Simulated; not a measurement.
# CsNaCaH4 (built on the sites of a database entry of Cs2CaH4): a soft mode frozen in, part 2 of 2

Which phase does CsNaCaH4 (built on the sites of a database entry of Cs2CaH4) fall into along its unstable mode, and how much energy does it gain?

DFT PBE+D3(BJ), scalar-relativistic, plane waves, PAW.

So far. Step 3 (The mode frozen in, largest atomic shift 0.6 Å): The run ends at a pressure of -0.13 GPa, with forces up to 0.26 eV/Å. Step 4 (Energy along the mode, all amplitudes (two of the runs …): The lowest of the steps tried is the last one, at 0.6 Å, 3.48 meV/atom below the parent; the bottom of the well need not coincide with a step.

### Step 5. Relaxation from the frozen mode (continued)

Relaxation path (22 of 26):

| step | energy less that of the first step (eV) | largest force component (eV/Å) | pressure (GPa) | volume (Å³) |
| --- | --- | --- | --- | --- |
| 1 | 0.0000 | 0.1570 | -0.13 | 135.62 |
| 2 | 0.0228 | 0.3634 | 0.33 | 135.35 |
| 3 | -0.0308 | 0.0759 | 0.01 | 135.76 |
| 5 | -0.0656 | 0.0850 | 0.08 | 136.35 |
| 6 | -0.1174 | 0.1315 | 0.04 | 137.69 |
| 7 | -0.1587 | 0.0856 | -0.07 | 138.54 |
| 8 | -0.2068 | 0.0429 | -0.12 | 139.67 |
| 9 | -0.2122 | 0.0830 | 0.05 | 137.02 |
| 11 | -0.2176 | 0.0131 | 0.00 | 137.54 |
| 12 | -0.2177 | 0.0118 | 0.00 | 137.63 |
| 13 | -0.2178 | 0.0053 | -0.02 | 137.82 |
| 14 | -0.2178 | 0.0022 | 0.00 | 137.80 |
| 15 | -0.2178 | 0.0003 | 0.00 | 137.79 |
| 16* | -0.2222 | 0.0004 | 0.02 | 137.79 |
| 18 | -0.2222 | 0.0115 | 0.00 | 138.39 |
| 19 | -0.2223 | 0.0010 | 0.00 | 138.25 |
| 20 | -0.2222 | 0.0106 | 0.00 | 138.48 |
| 21 | -0.2223 | 0.0032 | 0.00 | 138.36 |
| 22 | -0.2222 | 0.0096 | 0.00 | 138.47 |
| 24 | -0.2223 | 0.0042 | 0.00 | 138.44 |
| 25 | -0.2223 | 0.0001 | 0.00 | 138.42 |
| 26* | -0.2225 | 0.0001 | 0.00 | 138.42 |

Relaxation steps marked * repeat the geometry before them on a plane-wave basis chosen anew for their cell, so energy and pressure can jump there. Other such steps can lie between the rows shown. Relaxation steps 2, 10, 18, 20, 22, 24 were tried and not accepted.

| cell as run | before | after | change |
| --- | --- | --- | --- |
| a (Å) | 7.694 | 8.074 | +4.9 % |
| b (Å) | 7.694 | 7.255 | -5.7 % |
| c (Å) | 7.694 | 8.074 | +4.9 % |
| α (°) | 146.86 | 146.77 | -0.1 % |
| β (°) | 146.86 | 147.32 | +0.3 % |
| γ (°) | 47.57 | 48.68 | +2.3 % |
| volume (Å³/atom) | 19.37 | 19.77 | +2.1 % |

The atoms that moved most (Å, as changes of fractional coordinates times the final cell):

| atom | dx | dy | dz | length |
| --- | --- | --- | --- | --- |
| Na1 | -0.691 | 0.105 | 0.496 | 0.857 |
| H5 | 0.639 | -0.358 | 0.041 | 0.733 |
| H6 | 0.143 | 0.117 | -0.431 | 0.469 |
| H7 | 0.307 | 0.023 | -0.002 | 0.308 |
| Cs2 | -0.274 | 0.055 | -0.122 | 0.305 |
| H4 | -0.277 | 0.020 | 0.052 | 0.283 |
| Ca3 | 0.154 | 0.038 | -0.033 | 0.162 |

Numbers from this step:

```
pressure          : -1.62e-4 GPa
gap on the k-mesh : 2.787 eV
volume per atom   : 19.77 Å³
```

The distorted start has space group P1; the relaxation ends in Cm.

### Step 6. The new phase in its own primitive cell

The relaxed structure is symmetrised, reduced to its primitive cell and relaxed tightly, as its phonons need.

File input.yaml:

```yaml
crystal:
  lattice:
    - [6.8897758399, -2.2717129085, 0.0]
    - [6.8897758399, 2.2717129085, 0.0]
    - [-0.5279328727, 0.0, 4.4218251535]
  atoms:
    - { symbol: Na, position: [0.3418294949, 0.3418294949, 0.1714968263] }
    - { symbol: Cs, position: [0.6769092302, 0.6769092302, 0.5994097448] }
    - { symbol: Ca, position: [0.0124237899, 0.0124237899, 0.0388634766] }
    - { symbol: H, position: [0.1798010427, 0.1798010427, 0.1143549727] }
    - { symbol: H, position: [0.8497847209, 0.8497847209, 0.0863242604] }
    - { symbol: H, position: [0.0283742537, 0.0283742537, 0.5466630811] }
    - { symbol: H, position: [0.4960036776, 0.4960036776, 0.0385153875] }
kpoints:
  mp_grid: { grid: [6, 6, 4] }
hamiltonian:
  xc: pbe
  dispersion: d3bj
scf:
  occupations: { method: fixed }
output:
  forces: true
  stress: true
  eigenvalues: true
relax:
  adjacent_minimum: "off"
  f_tol: 0.001
  max_steps: 60
  cell: { stress_tol: 0.01 }
```

Command:

```sh
dft run input.yaml --threads 8 --pin off --max-ram 14336MiB --backend cpu --events-out ev --progress --plain --runs-dir out
```

Numbers of over 12 decimals in the logs are rounded to 6 here.

What it wrote:

```text
[...]
Crystal: 7 atoms, lattice volume = 138.417 Å³
Basis set: ecut = 420 eV, 2715 PW (Γ), exchange–correlation on 100×100×60 points (8 copies of the dense FFT grid, shifted against one another)
Bands: 23, of which v1, the nominal top of the filled ones, is band 16 counted from 1 (15 counted from 0)
Symmetry: 2 space group operations
[...]
atoms:
    - { symbol: Na, position: [0.341829, 0.341829, 0.1714968263] }
    - { symbol: Cs, position: [0.676909, 0.676909, 0.5994097448] }
    - { symbol: Ca, position: [0.0124237899, 0.0124237899, 0.038863] }
    - { symbol: H, position: [0.179801, 0.179801, 0.1143549727] }
    - { symbol: H, position: [0.8497847209, 0.8497847209, 0.0863242604] }
    - { symbol: H, position: [0.028374, 0.028374, 0.5466630811] }
    - { symbol: H, position: [0.496004, 0.496004, 0.0385153875] }
[key lines of the parts left out:]
SCF converged after 7 iterations
Free energy (F): -9040.253274 eV
Fermi energy:    2.135015 eV
P = ⅓ Tr σ = -0.0002 GPa (-0.002 kbar)
```

Elapsed: 3.7 s, on 8 threads of Arm Neoverse V2, shared host; peak memory 0.59 GiB; 28 s of CPU time.

Little changed from the start: no atom moved by 0.005 Å and no cell edge by 0.1 %.

A gap read on the k-mesh alone can miss the band edges.

This step gave:

```
pressure           : -2.21e-4 GPa
direct gap on mesh : 2.922 eV
```

The largest force component left is 0.13 meV/Å and the pressure is 0.000 GPa, within the tolerances set. The cell now holds 19.77 Å³/atom.

### Step 7. Outcome

* unstable mode of the parent: q = (0, 0, 0), 219i cm⁻¹
* depth at the lowest point sampled: 3.48 meV/atom
* largest atomic shift at that point: 0.6 Å
* space group reached (within 0.01 Å): Cm
* energy gained over the parent (first relaxation, on the mesh of the frozen mode): 35.3 meV/atom
* volume per atom, phase reached: 19.8 Å³
* gap on the k-mesh, phase reached: 2.79 eV

**Reading.** Along this mode the structure falls into Cm, 35.3 meV/atom below the parent. At the parent's cell the well is 3.48 meV/atom deep on the steps tried, with its lowest point at a shift of 0.6 Å. That is the last step tried, so the steps alone don't bracket the bottom of the well. Relaxing atoms and cell changes the gain by +31.79 meV/atom against the lowest step (energies at zero smearing). Most of the total comes from this relaxation. The modes of the phase reached were not computed on this path. Of the 2 patterns followed to their end from this parent, this one reaches the lowest energy. Each path keeps the symmetry of its pattern, so a lower phase may lie along a pattern not tried. Spin-orbit coupling is left out, which can matter for the heavy elements here. The starting cell was built on a prototype and not taken from a measurement, so the phase need not exist.

[Logs are printed without paths, hosts, clocks, repeated set-up lines and the standing remarks that a program may print on its own settings, such as how far it seeks lower states.]

[Hosts, paths, dates, database ids (printed as entryN), source tags and the programs' standing remarks are cut or masked in the printed files.]
